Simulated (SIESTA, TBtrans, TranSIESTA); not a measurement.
# 3 layers of Pt in Ir(111), on the host's in-plane sites (relaxed at zero bias, lead layers held): electron transport, part 5 of 5

Wanted: T(E) and the current-voltage curve of 3 layers of Pt in Ir(111), on the host's in-plane sites (relaxed at zero bias, lead layers held). The current runs along the third cell vector; the first and last atoms are layers of the leads.

SIESTA 5.4.2, TranSIESTA 5.4.2 and TBtrans 5.4.2; LDA, numerical atomic orbitals (DZP), PseudoDojo norm-conserving files converted to PSML; Green functions with half-infinite leads (the session's first sound run).

So far, conductance (G₀): step 5 (T(E) at 0 V, case first run) 0.868. Also open channels of the lead: step 5 1.69.

## (9) Transmission and current under bias, bias 0.2 V

This step: LDA, numerical atomic orbitals (DZP), PseudoDojo norm-conserving files converted to PSML; open system by non-equilibrium Green functions (TBtrans 5.4.2).

TBT.fdf

```
TS.Voltage 0.2 eV
%block TBT.k
  18 0 0 0.0
  0 18 0 0.0
  0 0 1 0.0
%endblock TBT.k
%block TBT.Contour.line
  from -1.02 eV to 1.02 eV
  delta 0.04 eV
  method mid-rule
%endblock TBT.Contour.line
TBT.T.Bulk true
TBT.DOS.Gf true
TBT.T.Eig 0
TBT.Elecs.Eta 0.0001 eV
%include DEV.fdf
```

The run is started by

```bash
> OMP_NUM_THREADS=1 mpirun -n 4 tbtrans TBT.fdf > main.tbt0.2.out
```

What it wrote:

```text
[set-up: chosen lines alone; mixer, timer, moment and ruler lines and repeats of a warning are left out throughout]
                           *  WELCOME TO TBtrans  *
reinit: Reading from file TBT.fdf
reinit: System Label: DEV
tbt: Number of transport k-points = 164
tbt: Electronic temperature (reference)             =  300.0000 K
tbt: Voltage                                        =    0.2000 Volts
tbt:           >> Electrodes <<
tbt: >> Left
tbt:   Chemical shift                               =    0.100000 eV
[...]
tbt:   Electronic temperature                       =  300.000000 K
tbt:   Electrode self-energy imaginary Eta          =  0.1000E-03 eV
ts:              >> TBtrans contour <<
 Left principal cell is perfect!
 Right principal cell is perfect!
Region (9): [A]-device
  [ 4 -- 12 ]
  [ 1 -- 3 ]
  [ 4 -- 5 ]
  [ 13 -- 15 ]
  [ 11 -- 12 ]
Region (5): [TRI] device region
tbt: [memory] sum of electrode and sparse: 7.859 MB
tbt: Estimated file size of DEV.TBT.nc: 9.199 MB
[...]
Currents (ensure entire Fermi function window):
Left -> Right, V [V] / I [A]: 0.200000     V / 0.634823E-05 A
Left -> Right, V [V] / P [W]: 0.200000     V / -.648980E-06 W
```

Wall time 58 s (4 MPI ranks of Arm Neoverse V1, shared host); peak memory 0.19 GiB.

Numbers from this step:

```yaml
transmission_at_the_fermi_level: 0.8323
current: 1.27e-5 A, both spins
```

One spin; bias 0.2 V. Transmission against energy, zero at the mean Fermi level:

```csv
energy (eV),transmission
-1.000,1.09
-0.920,1.09
-0.880,1.10
-0.800,1.10
-0.760,1.11
-0.720,1.08
-0.640,1.05
-0.600,1.03
-0.520,1.00
-0.440,0.887
-0.360,0.956
-0.320,0.944
-0.240,0.860
-0.160,0.847
-0.120,0.849
-0.040,0.845
0.000,0.832
0.040,0.789
0.120,0.786
0.160,0.758
0.240,0.711
0.320,0.682
0.360,0.671
0.440,0.682
0.520,0.682
0.600,0.666
0.640,0.668
0.720,0.588
0.800,0.569
0.880,0.581
0.920,0.569
1.000,0.571
```

The current is 12.7 μA for both spins, so I/V is 0.819 G0. TBtrans prints one spin, half of that.

## (10) Self-consistent junction under bias, bias 0.3 V

This step: LDA, numerical atomic orbitals (DZP), PseudoDojo norm-conserving files converted to PSML; open system by non-equilibrium Green functions (TranSIESTA 5.4.2).

The bias moves on to 0.3 V from the last converged density.

DEV.fdf

```
SystemLabel DEV
NumberOfAtoms 15
NumberOfSpecies 2
%block ChemicalSpeciesLabel
  1 77 Ir
  2 78 Pt
%endblock ChemicalSpeciesLabel
LatticeConstant 1.0 Ang
%block LatticeVectors
  2.736503 0.000000 0.000000
  1.368252 2.369881 0.000000
  0.000000 0.000000 34.048341
%endblock LatticeVectors
AtomicCoordinatesFormat Ang
%block AtomicCoordinatesAndAtomicSpecies
  0.000000 0.000000 1.117173 1
  1.368252 0.789960 3.351518 1
  2.736503 1.579921 5.585864 1
  0.000000 0.000000 7.833848 1
  1.368252 0.789960 10.078796 1
  2.736503 1.579921 12.292516 1
  -0.000000 0.000000 14.608639 2
  1.368252 0.789960 17.024168 2
  2.736503 1.579921 19.439702 2
  0.000000 -0.000000 21.755824 1
  1.368252 0.789960 23.969544 1
  2.736503 1.579921 26.214493 1
  0.000000 0.000000 28.462477 1
  1.368252 0.789960 30.696822 1
  2.736503 1.579921 32.931168 1
%endblock AtomicCoordinatesAndAtomicSpecies
XC.Functional LDA
XC.Authors PW92
PAO.BasisSize DZP
PAO.EnergyShift 0.01 Ry
PAO.SplitNorm 0.15
Mesh.Cutoff 300 Ry
ElectronicTemperature 300 K
Spin non-polarized
MaxSCFIterations 120
SCF.MustConverge true
SCF.DM.Tolerance 0.002
SCF.H.Tolerance 0.03 eV
TS.SCF.DM.Tolerance 0.0001
TS.SCF.H.Tolerance 3.675e-04 Ry
SCF.Mixer.Method Pulay
SCF.Mixer.Weight 0.05
SCF.Mixer.History 4
WriteMullikenPop 1
%block kgrid.MonkhorstPack
  10 0 0 0.0
  0 10 0 0.0
  0 0 2 0.0
%endblock kgrid.MonkhorstPack
%block TS.Elecs
  Left
  Right
%endblock TS.Elecs
%block TS.Elec.Left
  HS ELEC.TSHS
  DM-init bulk
  chemical-potential Left
  semi-inf-direction -A3
  electrode-position 1
  bulk true
  Eta 0.0001 eV
  Out-of-core true
  tbt.Out-of-core false
%endblock TS.Elec.Left
%block TS.Elec.Right
  HS ELEC.TSHS
  DM-init bulk
  chemical-potential Right
  semi-inf-direction +A3
  electrode-position end -1
  bulk true
  Eta 0.0001 eV
  Out-of-core true
  tbt.Out-of-core false
%endblock TS.Elec.Right
%block TS.ChemPots
  Left
  Right
%endblock TS.ChemPots
%block TS.ChemPot.Left
  mu V/2
  contour.eq
    begin
      C-Left
      T-Left
    end
%endblock TS.ChemPot.Left
%block TS.Contour.C-Left
  part circle
  from -120.0 eV + V/2 to -10 kT + V/2
  points 40
  method g-legendre
%endblock TS.Contour.C-Left
%block TS.Contour.T-Left
  part tail
  from prev to inf
  points 10
  method g-fermi
%endblock TS.Contour.T-Left
%block TS.ChemPot.Right
  mu -V/2
  contour.eq
    begin
      C-Right
      T-Right
    end
%endblock TS.ChemPot.Right
%block TS.Contour.C-Right
  part circle
  from -120.0 eV - V/2 to -10 kT - V/2
  points 40
  method g-legendre
%endblock TS.Contour.C-Right
%block TS.Contour.T-Right
  part tail
  from prev to inf
  points 10
  method g-fermi
%endblock TS.Contour.T-Right
TS.Elecs.Neglect.Principal true
TS.Contours.Eq.Pole 2.5 eV
%block TS.Contours.nEq
  neq
%endblock TS.Contours.nEq
%block TS.Contour.nEq.neq
  part line
  from -|V|/2 - 5 kT to |V|/2 + 5 kT
  delta 0.02 eV
  method mid-rule
%endblock TS.Contour.nEq.neq
Diag.ParallelOverK true
SaveElectrostaticPotential true
DM.UseSaveDM true
SolutionMethod transiesta
TS.Voltage 0.3 eV
TS.SCF.dQ.Converge false
TS.Contours.nEq.Eta 0.005 eV
```

The run is started by

```bash
> OMP_NUM_THREADS=1 mpirun -n 4 siesta DEV.fdf > main.scf0.3.out
```

What it wrote:

```text
[set-up: chosen lines alone; mixer, timer, moment and ruler lines and repeats of a warning are left out throughout]
                           *  WELCOME TO SIESTA  *
reinit: Reading from file DEV.fdf
reinit: System Label: DEV
Semicore shell(s) with  8 electrons included in the valence for Ir
Semicore shell(s) with  8 electrons included in the valence for Pt
# WARNING: This information might be incomplete!
siesta: System type = bulk
initatomlists: Number of atoms, orbitals, and projectors:     15   285   480
redata: Spin configuration                          = none
redata: Mesh Cutoff                                 =   300.0000 Ry
redata: Max. number of SCF Iter                     =      120
Total number of electrons:   258.000000
siesta: k-grid: Number of k-points = 116
Electrode: Left has very few k-points in the semi-infinite direction, at least 20 is recommended.
ts: Voltage                                         =    0.3000 Volts
ts: Electronic temperature                          =  300.000000 K
ts: Solution method                                 =    BTD
ts:           >> Electrodes <<
ts: >> Left
ts:   Semi-infinite direction for electrode         = negative wrt. E3
ts:   Chemical shift                                =    0.150000 eV
ts:   Electronic temperature                        =  300.000000 K
ts:   Bulk H, S in electrode region                 =    T
ts: >> Right
ts:   Semi-infinite direction for electrode         = positive wrt. E3
ts:   Chemical shift                                =   -0.150000 eV
ts:   Electronic temperature                        =  300.000000 K
ts:   Bulk H, S in electrode region                 =    T
ts:            >> Residual contour <<
ts:    Number of poles                              =   16
ts:    Number of poles                              =   16
ts:          >> Equilibrium contour <<
ts:         >> non-Equilibrium contour <<
 Left principal cell is perfect!
 Right principal cell is perfect!
Attempting to read DM, EDM from TSDE file... Succeeded...
                     *  WELCOME TO TRANSIESTA  *
InitMesh: MESH = 30 x 30 x 360 = 324000
InitMesh: Mesh cutoff (required, used) =   300.000   308.969 Ry
[...]
transiesta: Charge distribution, target =    258.00000
Total charge                  [Q]  :    257.99373
Device                        [D]  :    155.44266
Left                          [E1] :    50.42541
Left                 / device [C1] :     0.56589
Right                         [E2] :    50.42541
Right                / device [C2] :     0.55977
Other                         [O]  :      0.57459
Excess charge                [dQ]  : -6.26788E-03
ts-q:         D        E1        C1        E2        C2         dQ
ts-q:   155.306    50.425     0.583    50.425     0.537 -0.149E+00
[...]
iscf     Eharris(eV)        E_KS(eV)     FreeEng(eV)     dDmax    Ef(eV) dHmax(eV)
ts-scf:    1   -54371.727819   -54373.499081   -54373.499081  0.015490 -2.550336 10.257627
ts-q:   158.908    50.425     0.544    50.425     0.719  0.360E+01
ts-scf:    2   -53586.611556   -54239.874675   -54239.874675  0.214317 -2.550336217.596689
[... further lines left out ...]
ts-scf:  118   -54374.130918   -54374.134824   -54374.134824  0.000341 -2.550336  0.004250
ts-q:   155.443    50.425     0.567    50.425     0.558 -0.659E-02
ts-scf:  119   -54374.129494   -54374.132325   -54374.132325  0.000058 -2.550336  0.014041
ts-q:   155.443    50.425     0.567    50.425     0.558 -0.644E-02
ts-scf:  120   -54374.136647   -54374.134402   -54374.134402  0.000056 -2.550336  0.012392
SCF_NOT_CONV: SCF did not converge in maximum number of steps (required).
[...]
Stopping Program from Node:    3
```

Elapsed: 19 min, on 4 MPI ranks; peak memory 0.87 GiB.

No converged result was reached; the numbers in the log don't describe the system.

Under bias the cycle did not settle; smaller steps in voltage or gentler mixing are the usual cure. The sweep ends here.

## (11) The I-V curve, case first run

This step: LDA, numerical atomic orbitals (DZP), PseudoDojo norm-conserving files converted to PSML; open system by non-equilibrium Green functions (SIESTA post-processed).

The currents of all voltages are gathered, beside the estimate that a fixed zero-bias T(E) would give.

The current through one cell, both spins by bias:

```csv
bias (V),self-consistent (μA),from the zero-bias transmission (μA)
0.0000,0,0
0.1000,6.60,6.70
0.2000,12.7,13.3
```

## (12) Self-consistent junction, 0 V: shift = 0.02

This step: LDA, numerical atomic orbitals (DZP), PseudoDojo norm-conserving files converted to PSML; open system by non-equilibrium Green functions (TranSIESTA 5.4.2).

Changed here: energy shift 0.02 Ry. The energy shift sets how far the orbitals reach: a smaller one gives longer tails, which matter for tunnelling. The electrode was run again at this level first.

DEV.fdf, as its differences from that of step 10:

```diff
@@ -34,3 +34,3 @@
 PAO.BasisSize DZP
-PAO.EnergyShift 0.01 Ry
+PAO.EnergyShift 0.02 Ry
 PAO.SplitNorm 0.15
@@ -39,3 +39,3 @@
 Spin non-polarized
-MaxSCFIterations 120
+MaxSCFIterations 200
 SCF.MustConverge true
@@ -44,6 +44,6 @@
 TS.SCF.DM.Tolerance 0.0001
-TS.SCF.H.Tolerance 3.675e-04 Ry
+TS.SCF.H.Tolerance 2.205e-04 Ry
 SCF.Mixer.Method Pulay
 SCF.Mixer.Weight 0.05
-SCF.Mixer.History 4
+SCF.Mixer.History 10
 WriteMullikenPop 1
@@ -139,3 +139,3 @@
 SolutionMethod transiesta
-TS.Voltage 0.3 eV
+TS.Voltage 0 eV
 TS.SCF.dQ.Converge false
```

The run is started by

```bash
> OMP_NUM_THREADS=1 mpirun -n 4 siesta DEV.fdf > main.v0.scf0.out
```

What it wrote:

```text
[...]
initatomlists: Number of atoms, orbitals, and projectors:     15   285   480
siesta: k-grid: Number of k-points = 116
ts: Voltage                                         =    0.0000 Volts
Attempting to read DM, EDM from TSDE file... Failed...
Attempting to read DM from file... Failed...
InitMesh: MESH = 30 x 30 x 360 = 324000
[...]
iscf     Eharris(eV)        E_KS(eV)     FreeEng(eV)     dDmax    Ef(eV) dHmax(eV)
[...]
ts-scf:   13   -54363.311792   -54363.313300   -54363.313300  0.000050 -1.678369  0.004200
[...]
ts-scf:   15   -54363.312089   -54363.312503   -54363.312503  0.000151 -1.678369  0.001513
ts-q:   155.297    50.290     0.703    50.290     0.703 -0.734E-02
ts-scf:   16   -54363.312881   -54363.312692   -54363.312692  0.000013 -1.678369  0.000608
[...]
SCF Convergence by DM+H criterion
max |DM_out - DM_in|         :     0.0000130015
max |H_out - H_in|      (eV) :     0.0006081131
     Q(TS) - Q(dev)          :    -0.0073357117
SCF cycle converged after 16 iterations
Total charge                  [Q]  :    257.99266
Excess charge                [dQ]  : -7.33571E-03
siesta:         Total =  -48175.054506
siesta:         Fermi =      -1.678369
Job completed
```

Run time: 2.8 min. Hardware: 4 MPI ranks; peak memory 0.91 GiB.

Numbers from this step:

```yaml
excess_charge_of_the_open_region: -0.00734 e
```

The open region is not held to a fixed charge; it ends 0.0073 electron under neutrality, which is small.

## (13) Transmission at zero bias: shift = 0.02

This step: LDA, numerical atomic orbitals (DZP), PseudoDojo norm-conserving files converted to PSML; open system by non-equilibrium Green functions (TBtrans 5.4.2).

TBT.fdf, as its differences from that of step 9:

```diff
@@ -1,2 +1,2 @@
-TS.Voltage 0.2 eV
+TS.Voltage 0 eV
 %block TBT.k
```

The run is started by

```bash
> OMP_NUM_THREADS=1 mpirun -n 4 tbtrans TBT.fdf > main.v0.tbt0.out
```

What it wrote:

```text
[set-up: chosen lines alone; mixer, timer, moment and ruler lines and repeats of a warning are left out throughout]
                           *  WELCOME TO TBtrans  *
reinit: Reading from file TBT.fdf
reinit: System Label: DEV
tbt: Number of transport k-points = 164
tbt: Electronic temperature (reference)             =  300.0000 K
tbt: No applied bias
tbt:           >> Electrodes <<
tbt: >> Left
tbt:   Chemical shift                               =    0.000000 eV
tbt:   Electronic temperature                       =  300.000000 K
[...]
tbt:   Electronic temperature                       =  300.000000 K
tbt:   Electrode self-energy imaginary Eta          =  0.1000E-03 eV
ts:              >> TBtrans contour <<
 Left principal cell is perfect!
 Right principal cell is perfect!
Region (9): [A]-device
  [ 4 -- 12 ]
  [ 1 -- 3 ]
  [ 4 -- 5 ]
  [ 13 -- 15 ]
  [ 11 -- 12 ]
Region (5): [TRI] device region
tbt: [memory] sum of electrode and sparse: 6.344 MB
tbt: Estimated file size of DEV.TBT.nc: 9.199 MB
[...]
Currents (ensure entire Fermi function window):
Left -> Right, V [V] / I [A]:  0.00000     V /  0.00000     A
Left -> Right, V [V] / P [W]:  0.00000     V /  0.00000     W
```

It took 58 s on 4 MPI ranks; peak memory 0.2 GiB.

Numbers from this step:

- transmission at the Fermi level: 0.8798
- conductance: 0.8619 G₀
- conductance per area: 1.03e15 S/m²

One spin. Transmission against energy, zero at the Fermi level:

```csv
energy (eV),transmission
-1.000,1.12
-0.920,1.14
-0.880,1.11
-0.800,1.10
-0.720,1.13
-0.640,1.07
-0.600,1.13
-0.560,1.14
-0.520,1.06
-0.440,0.943
-0.360,0.947
-0.320,0.980
-0.240,0.899
-0.160,0.794
-0.120,0.874
-0.040,0.890
0.000,0.880
0.040,0.829
0.120,0.797
0.160,0.786
0.240,0.732
0.320,0.698
0.360,0.704
0.440,0.697
0.520,0.689
0.600,0.675
0.640,0.683
0.720,0.593
0.800,0.574
0.880,0.583
0.920,0.580
1.000,0.579
```

The conductance is 0.862 G0, 0.68 % under that of the case first run. Per area that is a resistance of 9.7e-4 Ω µm², or 0.463 fΩ m² once the contact resistance of the lead's 1.647 channels (thermal mean) is taken off.

## (14) The I-V curve, case energy shift 0.02 Ry

This step: LDA, numerical atomic orbitals (DZP), PseudoDojo norm-conserving files converted to PSML; open system by non-equilibrium Green functions (SIESTA post-processed).

The current through one cell, both spins by bias:

```csv
bias (V),self-consistent (μA),from the zero-bias transmission (μA)
0.0000,0,0
0.1000,6.53,6.65
0.2000,12.5,13.2
```

## (15) What came out

- conductance, first run: 0.868 G₀
- conductance, energy shift 0.02 Ry: 0.862 G₀
- largest force component left on a free atom in the relaxation shown, at its settings: 0.0499 eV/Å
- current at 0.2 V, first run: 12.7 μA
- current at 0.2 V, energy shift 0.02 Ry: 12.5 μA

What this shows: The junction conducts 0.868 G0 at zero bias and carries 12.7 μA at 0.2 V. In the case first run the junction passes 52 % of what the lead's channels allow. At 0.2 V the self-consistent current is 0.96 times what the zero-bias transmission gives. The transverse mesh and the energy step were not refined, so the conductance is not shown to be converged. TranSIESTA warns that the electrodes have fewer than the 20 k-points along the current that it recommends. The film keeps the host's in-plane lattice and layer stacking, a strained phase that need not be stable. Spin-orbit coupling is left out. Of the session's 18 records, 5 are not shown: repeated electrode runs and relaxations, cycles of the same form as earlier ones, some side tests of settings, or summaries that rest on unsound runs.

[Logs are printed without paths, hosts, clocks, repeated set-up lines and the standing remarks that a program may print on its own settings, such as how far it seeks lower states.]

[Hosts, paths, dates, database ids (printed as entryN), source tags and the programs' standing remarks are cut or masked in the printed files.]

[The hand estimate by Mott's formula is printed only where it lies within 25 % of the full integral.]
